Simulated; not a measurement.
# BaF2 (96 atoms) in the fluid state

Aim: follow BaF2 (96 atoms) in the fluid state with forces from DFT, and read its local order and motion.

Program: an electronic-structure code. Level of theory: Kohn-Sham DFT, PBE, PAW (set soft_2), plane waves. Results are calculated unless marked as measured.

**1. Set-up**

The cell holds 96 atoms: 32 Ba and 64 F. Cell: a = 13.172 Å, b = 13.172 Å, c = 13.172 Å, α = 90.0°, β = 90.0°, γ = 90.0°. 96 atoms (32 Ba, 64 F) packed at random in a cube at 4.08 g/cm³ and pushed apart as soft spheres, cations and anions kept from their own kind; a start for melting by ab initio MD, not an equilibrated structure. The density is the measured one of the melt at 1700 K (4.0767 g/cm³).

Before any run, some limits are plain. The Brillouin zone is sampled at Γ only, in a cell whose shortest periodic width is 13 Å. Spin–orbit coupling is left out, which matters for the levels of the heavy elements.

**2. Single point at the start**

A single point comes first, to see the forces before anything moves.

The input, input.yaml:

```yaml
crystal:
  lattice:
    - [13.1718, 0.0, 0.0]
    - [0.0, 13.1718, 0.0]
    - [0.0, 0.0, 13.1718]
  atoms:
    - { symbol: Ba, position: [0.65362, 0.75078, 0.95464] }
    - { symbol: Ba, position: [0.43393, 0.13852, 0.15989] }
    - { symbol: Ba, position: [0.17645, 0.99912, 0.89165] }
    - { symbol: Ba, position: [0.73204, 0.81835, 0.47917] }
    - { symbol: Ba, position: [0.83704, 0.17879, 0.74365] }
    - { symbol: Ba, position: [0.03112, 0.93978, 0.68557] }
    - { symbol: Ba, position: [0.27139, 0.81646, 0.02375] }
    - { symbol: Ba, position: [0.6879, 0.13046, 0.40668] }
    - { symbol: Ba, position: [0.04845, 0.20556, 0.16199] }
    - { symbol: Ba, position: [0.59343, 0.97264, 0.03821] }
    - { symbol: Ba, position: [0.26756, 0.52223, 0.30318] }
    - { symbol: Ba, position: [0.50606, 0.28248, 0.79906] }
    - { symbol: Ba, position: [0.65843, 0.50423, 0.72176] }
    - { symbol: Ba, position: [0.01502, 0.34709, 0.66933] }
    - { symbol: Ba, position: [0.23455, 0.56488, 0.63115] }
    - { symbol: Ba, position: [0.80809, 0.96498, 0.90868] }
    - { symbol: Ba, position: [0.48135, 0.4102, 0.40127] }
    - { symbol: Ba, position: [0.95711, 0.61843, 0.05219] }
    - { symbol: Ba, position: [0.08092, 0.54929, 0.82085] }
    - { symbol: Ba, position: [0.51817, 0.90134, 0.69458] }
    - { symbol: Ba, position: [0.91643, 0.29409, 0.95509] }
    - { symbol: Ba, position: [0.87155, 0.69915, 0.64449] }
    - { symbol: Ba, position: [0.91463, 0.5459, 0.45878] }
    - { symbol: Ba, position: [0.21069, 0.15886, 0.33913] }
    - { symbol: Ba, position: [0.19878, 0.58328, 0.03849] }
    - { symbol: Ba, position: [0.00895, 0.85126, 0.10634] }
    - { symbol: Ba, position: [0.99807, 0.99526, 0.33622] }
    - { symbol: Ba, position: [0.06239, 0.44799, 0.19261] }
    - { symbol: Ba, position: [0.3591, 0.87459, 0.38448] }
    - { symbol: Ba, position: [0.49202, 0.6763, 0.7868] }
    - { symbol: Ba, position: [0.64024, 0.38001, 0.02301] }
    - { symbol: Ba, position: [0.74899, 0.21031, 0.17288] }
    - { symbol: F, position: [0.90977, 0.40149, 0.3171] }
    - { symbol: F, position: [0.47406, 0.08536, 0.76631] }
    - { symbol: F, position: [0.21338, 0.82885, 0.51724] }
    - { symbol: F, position: [0.43514, 0.19648, 0.44284] }
    - { symbol: F, position: [0.07129, 0.17073, 0.9128] }
    - { symbol: F, position: [0.69226, 0.69955, 0.76271] }
    - { symbol: F, position: [0.03607, 0.67952, 0.23174] }
    - { symbol: F, position: [0.64495, 0.10039, 0.60214] }
    - { symbol: F, position: [0.99001, 0.85177, 0.90486] }
    - { symbol: F, position: [0.89348, 0.12324, 0.0611] }
    - { symbol: F, position: [0.16789, 0.36299, 0.80294] }
    - { symbol: F, position: [0.82186, 0.66053, 0.30871] }
    - { symbol: F, position: [0.46141, 0.33846, 0.14493] }
    - { symbol: F, position: [0.41534, 0.50891, 0.70281] }
    - { symbol: F, position: [0.54251, 0.57305, 0.56183] }
    - { symbol: F, position: [0.37284, 0.71219, 0.61973] }
    - { symbol: F, position: [0.58058, 0.17401, 0.02273] }
    - { symbol: F, position: [0.38728, 0.85557, 0.18498] }
    - { symbol: F, position: [0.47575, 0.02882, 0.32473] }
    - { symbol: F, position: [0.25462, 0.04128, 0.53252] }
    - { symbol: F, position: [0.36606, 0.51109, 0.12674] }
    - { symbol: F, position: [0.63793, 0.55251, 0.91722] }
    - { symbol: F, position: [0.66142, 0.3131, 0.32361] }
    - { symbol: F, position: [0.13012, 0.52804, 0.45945] }
    - { symbol: F, position: [0.25371, 0.72251, 0.27764] }
    - { symbol: F, position: [0.81824, 0.92898, 0.12444] }
    - { symbol: F, position: [0.33505, 0.06057, 0.00145] }
    - { symbol: F, position: [0.70399, 0.53999, 0.42038] }
    - { symbol: F, position: [0.49694, 0.64063, 0.08909] }
    - { symbol: F, position: [0.55845, 0.7405, 0.41017] }
    - { symbol: F, position: [0.23118, 0.31748, 0.09365] }
    - { symbol: F, position: [0.21884, 0.36346, 0.54785] }
    - { symbol: F, position: [0.00365, 0.18095, 0.41651] }
    - { symbol: F, position: [0.32019, 0.327, 0.3115] }
    - { symbol: F, position: [0.80815, 0.31528, 0.49701] }
    - { symbol: F, position: [0.63888, 0.81101, 0.1704] }
    - { symbol: F, position: [0.11912, 0.33878, 0.35326] }
    - { symbol: F, position: [0.78104, 0.70337, 0.10454] }
    - { symbol: F, position: [0.04613, 0.44525, 0.99091] }
    - { symbol: F, position: [0.26387, 0.89049, 0.74084] }
    - { symbol: F, position: [0.7047, 0.33407, 0.83573] }
    - { symbol: F, position: [0.35388, 0.59276, 0.90884] }
    - { symbol: F, position: [0.07308, 0.68725, 0.62961] }
    - { symbol: F, position: [0.38146, 0.3938, 0.91324] }
    - { symbol: F, position: [0.86657, 0.96929, 0.48784] }
    - { symbol: F, position: [0.79902, 0.46528, 0.11575] }
    [... 12 atom lines left out ...]
    - { symbol: F, position: [0.84005, 0.48132, 0.63548] }
    - { symbol: F, position: [0.46414, 0.8215, 0.94618] }
    - { symbol: F, position: [0.58638, 0.96486, 0.46383] }
    - { symbol: F, position: [0.91637, 0.66092, 0.85852] }
    - { symbol: F, position: [0.57831, 0.47624, 0.21848] }
    - { symbol: F, position: [0.71058, 0.14202, 0.89731] }
kpoints:
  mp_grid: { grid: [1, 1, 1] }
hamiltonian:
  xc: pbe
scf:
  occupations: { method: fermi_dirac, width: 0.22 }
output:
  forces: true
```

Command:

```bash
> dft run input.yaml --threads 32 --pin off --max-ram 143360MiB --backend cuda --events-out ev --progress --plain --runs-dir out
```

Numbers of over 12 decimals in the logs are rounded to 6 here.

Log:

```text
band count auto-derived: 509 (N_el = 768.0; filled up to band 384; 480 by the electrons, moments and atoms)
Engine: dft, aarch64-unknown-linux-gnu
Pseudopotentials: kind: paw
Pseudopotential: Ba, paw, valence charge 10, recommended cutoff 420 eV (normal), Ba.paw
Pseudopotential: F, paw, valence charge 7, recommended cutoff 420 eV (normal), F.paw
[... 5 lines on functional and potentials left out ...]
device memory: the entry about to start is reckoned to put 5.4 GiB on a device that reports 182.5 GiB free
GPU FFT provider: cuFFT
GPU libraries: cuBLAS 13.8.1, cuFFT 12.4.0, cuSOLVER 12.3.2
GPU matrix products: emulated (plane waves: as basis.precision tells), large ones in fixed point in workspaces of 1.00 GiB
Crystal: 96 atoms, lattice volume = 2285.259 Å³
Basis set: ecut = 420 eV, 44473 PW (Γ), exchange–correlation on 180×180×180 points (8 copies of the dense FFT grid, shifted against one another)
Bands: 509, of which v1, the nominal top of the filled ones, is band 384 counted from 1 (383 counted from 0)
Symmetry: 1 space group operations
Space group: P1 (ITA 1), of the structure as read, at distance tolerance 1.3e-4 Å
k-points: 1
[... 5 lines on functional and potentials left out ...]
Initial density: superposition of atomic densities (neutral atoms: chi_scale 0, normalization atom), corrected by the library's trained network
Initial wavefunctions: pseudopotential atomic-orbital guess
GPU buffer pool allocated for 729000 grid points (all kernels)
GPU transforms: local potential and band sums: pruned to the plane-wave sphere, on 90×90×90
Functional: x = pbe(κ = 0.804, μ = 0.219515), c = pbe(β = 0.066725)
SCF iter   1: F=—  HF=-242199.877810 eV  |F-HF|=—  |Δ(HF+E_count)|=         —  Δρ=2.42e-2  dr2=3.62e1  ethr=1.77e-3  ⟨swp⟩=13.0  Hψ=3425  notcnv=0
preconditioner: auto → LDOS  [metal: Δε(μ)=0.112 eV  Ē_g=11.079 eV  σ=0.220 eV  W_gap=0.13  n_scr=460 (ndim 8)  ℏωp=19.8 eV  f_vac=0.135  D(μ)=39.94/eV (n_scr^D=202)  β→1.0]
SCF iter   2: F=—  HF=-242198.627828 eV  |F-HF|=—  |Δ(HF+E_count)|=    1.25e0  Δρ=6.83e-3  dr2=1.06e0  ethr=1.77e-3  ⟨swp⟩=3.0  Hψ=686  notcnv=0
SCF iter   3: F=—  HF=-242198.959091 eV  |F-HF|=—  |Δ(HF+E_count)|=   3.31e-1  Δρ=6.94e-3  dr2=9.08e-1  ethr=1.38e-4  ⟨swp⟩=2.0  Hψ=988  notcnv=0
SCF iter   4: F=—  HF=-242198.795771 eV  |F-HF|=—  |Δ(HF+E_count)|=   1.63e-1  Δρ=1.90e-3  dr2=9.19e-2  ethr=1.18e-4  ⟨swp⟩=2.0  Hψ=889  notcnv=0
SCF iter   5: F=—  HF=-242198.805572 eV  |F-HF|=—  |Δ(HF+E_count)|=   9.80e-3  Δρ=7.79e-4  dr2=1.93e-2  ethr=1.20e-5  ⟨swp⟩=2.0  Hψ=785  notcnv=0
SCF iter   6: F=—  HF=-242198.810660 eV  |F-HF|=—  |Δ(HF+E_count)|=   5.09e-3  Δρ=3.45e-4  dr2=3.05e-3  ethr=2.51e-6  ⟨swp⟩=2.0  Hψ=769  notcnv=0
SCF iter   7: F=—  HF=-242198.806718 eV  |F-HF|=—  |Δ(HF+E_count)|=   3.94e-3  Δρ=1.59e-4  dr2=6.56e-4  ethr=3.97e-7  ⟨swp⟩=2.0  Hψ=858  notcnv=0
SCF iter   8: F=—  HF=-242198.810112 eV  |F-HF|=—  |Δ(HF+E_count)|=   3.39e-3  Δρ=8.03e-5  dr2=1.76e-4  ethr=8.54e-8  ⟨swp⟩=2.0  Hψ=859  notcnv=0
SCF iter   9: F=—  HF=-242198.810152 eV  |F-HF|=—  |Δ(HF+E_count)|=   3.96e-5  Δρ=2.93e-5  dr2=2.36e-5  ethr=2.30e-8  ⟨swp⟩=2.0  Hψ=887  notcnv=0
SCF iter  10: F=—  HF=-242198.810158 eV  |F-HF|=—  |Δ(HF+E_count)|=   6.62e-6  Δρ=1.41e-5  dr2=4.95e-6  ethr=3.07e-9  ⟨swp⟩=2.0  Hψ=876  notcnv=0
SCF iter  11: F=—  HF=-242198.810160 eV  |F-HF|=—  |Δ(HF+E_count)|=   1.54e-6  Δρ=7.69e-6  dr2=1.61e-6  ethr=6.45e-10  ⟨swp⟩=2.0  Hψ=847  notcnv=0
SCF iter  12: F=-242198.810160 eV  HF=-242198.810160 eV  |F-HF|=8.07e-8  |Δ(HF+E_count)|=   4.47e-7  Δρ=3.78e-6  dr2=3.62e-7  ethr=1.30e-10  ⟨swp⟩=4.0  Hψ=1578  notcnv=0
SCF 1 converged in 12 iterations: F = -242198.810160 eV  dr2 = 3.62e-7
  greatest PAW one-centre occupation: 0.956 electrons in one spin orbital (limit 2), on the Ba atom at site 15 (counted from 0), in its partial waves of l = 0
SCF converged after 12 iterations
Free energy (F): -242198.810160 eV
Harris-Foulkes:  -242198.810160 eV  (|F-HF|=8.07e-8)
Internal energy: -242193.699623 eV  (E = F + TS)
E sigma→0 (E₀):  -242196.254891 eV
Entropy (-TS):   -5.110537 eV (-53.235 meV/atom)
Fermi energy:    4.652821 eV
--- Per-component energies (eV) ---
  E_band       = -4612.725123
  E_kinetic    = 18485.449265
  E_local      = -55120.172555  (includes V_loc(G=0)·N_el)
  E_nonlocal   = 6507.130758
  E_hartree    = 20857.934811
  E_xc         = -10485.735841
  E_vxc        = -10880.203482  (∫ρ·V_xc dr)
  E_paw        = -180017.469047  (= ΣΔE_a)
  E_vpaw       = -5320.922433  (= ΣTr[D̂ρ^β])
  E_aug_tail   = 0.130394  (compensation charges beyond the density's cutoff)
  E_ewald      = -42420.967407
  E_smearing   = -5.110537  (= −TS)
  E_closure    = -0.000000  (closes the sum)
  Σ components = -242198.810160   (vs F -242198.810160, Δ=0.00e0)
--- Forces (eV/Å), atoms counted from 1 ---
[... 96 lines of forces left out ...]
  max |Σ_I F_I| component: 1.28e-4 eV/Å
```

The job ended after 2 s (1 × NVIDIA GB200 with 32 threads of Arm Neoverse V2, shared host; peak memory 1.5 GiB).

That memory is the host's; the program planned up to 5.4 GiB on the GPU. Forces of this run were stored rounded, and per-atom blocks of the log weren't kept.

Numbers from this run:

```
free energy            : -242198.8102 eV
free energy per atom   : -2522.9043 eV/atom
SCF cycles             : 12
r.m.s. force component : 1.44 eV/Å
longest force          : 5.684 eV/Å
Fermi energy           : 4.653 eV
```

The r.m.s. force component of 1.4 eV/Å sets the starting point.

Length of the force by element:

```tsv
element	coordination	atoms	mean length of the force (eV/Å)	spread	least	most
Ba	all	32	3.28	1.40	0.448	5.68
F	all	64	1.57	0.717	0.445	3.05
```

**3. Melting at 2550 K**

The random start is held at a high temperature, to make it forget its packing.

input.yaml: that of step 2 with these lines changed.

```diff
@@ -15 +15,8 @@
   forces: true
+md:
+  timestep: 2
+  n_steps: 480
+  ensemble: nvt_langevin
+  temperature: 2550
+  initial_velocities: maxwell_boltzmann
+  seed: 4593
```

Log:

```text
Warning: md: disabling space-group detection — thermal motion breaks the input geometry's symmetry, so no spatial operation reduces the k-mesh or symmetrises the density; time reversal is kept, so that k and −k are solved as one point where they differ and the mesh holds both, and exact exchange and, on two spinor components, a DFT+U term hold to it where the run has them: [...]
[...]
Crystal: 96 atoms, lattice volume = 2285.259 Å³
Basis set: ecut = 420 eV, 44473 PW (Γ), exchange–correlation on 180×180×180 points (8 copies of the dense FFT grid, shifted against one another)
Bands: 509, of which v1, the nominal top of the filled ones, is band 384 counted from 1 (383 counted from 0)
Symmetry: 1 space group operations
k-points: 1
[...]
SCF iter   1: F=—  HF=-242199.877816 eV  |F-HF|=—  |Δ(HF+E_count)|=         —  Δρ=2.42e-2  dr2=3.62e1  ethr=1.77e-3  ⟨swp⟩=13.0  Hψ=3425  notcnv=0
[...]
SCF iter   2: F=—  HF=-242198.627834 eV  |F-HF|=—  |Δ(HF+E_count)|=    1.25e0  Δρ=6.83e-3  dr2=1.06e0  ethr=1.77e-3  ⟨swp⟩=3.0  Hψ=686  notcnv=0
[...]
SCF iter  14: F=-242198.810160 eV  HF=-242198.810160 eV  |F-HF|=7.48e-9  |Δ(HF+E_count)|=   2.55e-8  Δρ=1.29e-6  dr2=3.87e-8  ethr=1.25e-11  ⟨swp⟩=4.0  Hψ=1542  notcnv=0
SCF 1 converged in 14 iterations: F = -242198.810160 eV  dr2 = 3.87e-8
[...]
md step     0: t =     0.00 fs  T =  2523.4 K  F+E_penalty+E_count = -242198.81016036 eV  E_kin = 31.313235 eV  (14 SCF iters)
[... from here on, the SCF cycles and remarks between the steps are left out ...]
md step     1: t =     2.00 fs  T =  2538.4 K  F+E_penalty+E_count = -242199.12283007 eV  E_kin = 31.498903 eV  (12 SCF iters)
md step    30: t =    60.00 fs  T =  4533.7 K  F+E_penalty+E_count = -242239.95297285 eV  E_kin = 56.259015 eV  (11 SCF iters)
md step    60: t =   120.00 fs  T =  3817.6 K  F+E_penalty+E_count = -242250.32077750 eV  E_kin = 47.371893 eV  (11 SCF iters)
md step    90: t =   180.00 fs  T =  2997.0 K  F+E_penalty+E_count = -242256.76411605 eV  E_kin = 37.190088 eV  (9 SCF iters)
md step   120: t =   240.00 fs  T =  3039.6 K  F+E_penalty+E_count = -242264.27091202 eV  E_kin = 37.718102 eV  (9 SCF iters)
md step   150: t =   300.00 fs  T =  2697.9 K  F+E_penalty+E_count = -242262.82347955 eV  E_kin = 33.478421 eV  (9 SCF iters)
md step   180: t =   360.00 fs  T =  2447.4 K  F+E_penalty+E_count = -242261.55634989 eV  E_kin = 30.369117 eV  (9 SCF iters)
md step   210: t =   420.00 fs  T =  2902.3 K  F+E_penalty+E_count = -242264.88073708 eV  E_kin = 36.014185 eV  (9 SCF iters)
md step   240: t =   480.00 fs  T =  2708.8 K  F+E_penalty+E_count = -242270.22452885 eV  E_kin = 33.613896 eV  (9 SCF iters)
md step   270: t =   540.00 fs  T =  2278.1 K  F+E_penalty+E_count = -242268.38854890 eV  E_kin = 28.269003 eV  (9 SCF iters)
md step   300: t =   600.00 fs  T =  2374.3 K  F+E_penalty+E_count = -242266.58722099 eV  E_kin = 29.463034 eV  (9 SCF iters)
md step   330: t =   660.00 fs  T =  2702.4 K  F+E_penalty+E_count = -242269.81151194 eV  E_kin = 33.533530 eV  (9 SCF iters)
md step   360: t =   720.00 fs  T =  2564.2 K  F+E_penalty+E_count = -242268.58440972 eV  E_kin = 31.819564 eV  (9 SCF iters)
md step   375: t =   750.00 fs  T =  2439.2 K  F+E_penalty+E_count = -242267.31340535 eV  E_kin = 30.267515 eV  (8 SCF iters)
md step   380: t =   760.00 fs  T =  2599.3 K  F+E_penalty+E_count = -242267.69831919 eV  E_kin = 32.254572 eV  (9 SCF iters)
md step   385: t =   770.00 fs  T =  2663.0 K  F+E_penalty+E_count = -242270.08124844 eV  E_kin = 33.044593 eV  (8 SCF iters)
md step   390: t =   780.00 fs  T =  2664.6 K  F+E_penalty+E_count = -242270.28525817 eV  E_kin = 33.064811 eV  (9 SCF iters)
md step   395: t =   790.00 fs  T =  2431.5 K  F+E_penalty+E_count = -242267.61686099 eV  E_kin = 30.171914 eV  (8 SCF iters)
md step   400: t =   800.00 fs  T =  2423.2 K  F+E_penalty+E_count = -242267.52870621 eV  E_kin = 30.069442 eV  (9 SCF iters)
md step   405: t =   810.00 fs  T =  2676.3 K  F+E_penalty+E_count = -242269.60294625 eV  E_kin = 33.209603 eV  (8 SCF iters)
md step   410: t =   820.00 fs  T =  2453.7 K  F+E_penalty+E_count = -242270.42312537 eV  E_kin = 30.448351 eV  (9 SCF iters)
md step   415: t =   830.00 fs  T =  2314.0 K  F+E_penalty+E_count = -242269.43014838 eV  E_kin = 28.714444 eV  (7 SCF iters)
md step   420: t =   840.00 fs  T =  2295.0 K  F+E_penalty+E_count = -242269.12003518 eV  E_kin = 28.478774 eV  (9 SCF iters)
[...]
md step   450: t =   900.00 fs  T =  2446.0 K  F+E_penalty+E_count = -242269.06381373 eV  E_kin = 30.352200 eV  (11 SCF iters)
md step   455: t =   910.00 fs  T =  2673.8 K  F+E_penalty+E_count = -242269.60980988 eV  E_kin = 33.179560 eV  (8 SCF iters)
md step   460: t =   920.00 fs  T =  2632.2 K  F+E_penalty+E_count = -242269.54913639 eV  E_kin = 32.662548 eV  (9 SCF iters)
md step   465: t =   930.00 fs  T =  2639.1 K  F+E_penalty+E_count = -242269.25283806 eV  E_kin = 32.748517 eV  (8 SCF iters)
md step   470: t =   940.00 fs  T =  2593.0 K  F+E_penalty+E_count = -242270.51741717 eV  E_kin = 32.176987 eV  (9 SCF iters)
md step   475: t =   950.00 fs  T =  2814.7 K  F+E_penalty+E_count = -242271.68742758 eV  E_kin = 34.927709 eV  (8 SCF iters)
md step   479: t =   958.00 fs  T =  2625.1 K  F+E_penalty+E_count = -242269.82234003 eV  E_kin = 32.574236 eV  (8 SCF iters)
md step   480: t =   960.00 fs  T =  2579.5 K  F+E_penalty+E_count = -242269.03544341 eV  E_kin = 32.009235 eV  (9 SCF iters)
SCF converged after 9 iterations
Free energy (F): -242269.035443 eV
[...]
Internal energy: -242269.013685 eV  (E = F + TS)
E sigma→0 (E₀):  -242269.024564 eV
Entropy (-TS):   -0.021759 eV (-0.227 meV/atom)
Fermi energy:    4.991195 eV
[...]
--- Forces (eV/Å), atoms counted from 1 ---
[... 96 lines of forces left out ...]
  max |Σ_I F_I| component: 2.52e-5 eV/Å
--- MD trajectory: 480 steps, t = 0.0 → 960.0 fs ---
  final state: T = 2579.5 K   F+E_penalty+E_count = -242269.03544341 eV   E_kin = 32.009235 eV
```

The job ended after 3.4 min (1 × NVIDIA GB200 with 32 threads; peak memory 1.5 GiB).

That memory is the host's.

The program notes that it switched symmetry off.

Rows from the run:

```tsv
time (fs)	T (K)	potential (meV/atom)
0.0	2523	0.0
70.0	4763	-459.1
130.0	3672	-566.7
190.0	3121	-622.0
260.0	2712	-670.8
320.0	2675	-670.7
380.0	2755	-665.2
450.0	2435	-697.6
520.0	2549	-741.2
580.0	2267	-706.3
640.0	2637	-731.3
700.0	2628	-739.2
770.0	2663	-742.4
830.0	2314	-735.6
890.0	2475	-738.7
960.0	2580	-731.5
```

Mean square displacement from the first frame to the last: Ba 3.5 Å², F 12 Å².

The mean square displacement by time lag:

```tsv
time lag (fs)	Ba (Å²)	F (Å²)
2	2.2e-4	0.00144
20	0.0207	0.129
40	0.0752	0.418
60	0.152	0.735
80	0.241	1.02
100	0.337	1.28
120	0.435	1.53
140	0.533	1.76
160	0.628	1.99
180	0.722	2.22
200	0.814	2.44
220	0.904	2.66
240	0.993	2.87
260	1.08	3.08
280	1.17	3.28
300	1.26	3.48
320	1.35	3.68
340	1.44	3.89
360	1.52	4.11
380	1.60	4.32
400	1.68	4.53
420	1.76	4.76
440	1.85	4.98
460	1.93	5.21
480	2.01	5.45
```

Over the second half of 960 fs the temperature averages 2515 K with swings of 170 K r.m.s. From first frame to last F has the largest mean square displacement, 12 Å² at the end; the farthest move is 6.75 Å. By the end of the lags followed (0.48 ps), the least mobile element has a mean square displacement of 2.0 Å², too little over such short lags to show that the memory of the start is lost. The run spans 0.96 ps, too short for its means to be equilibrium values.

(Continued in part 2 of 3.)

[Logs are printed without paths, hosts, clocks, repeated set-up lines and the standing remarks that a program may print on its own settings, such as how far it seeks lower states.]

[Hosts, paths, dates, database ids (printed as entryN), source tags and the programs' standing remarks are cut or masked in the printed files.]
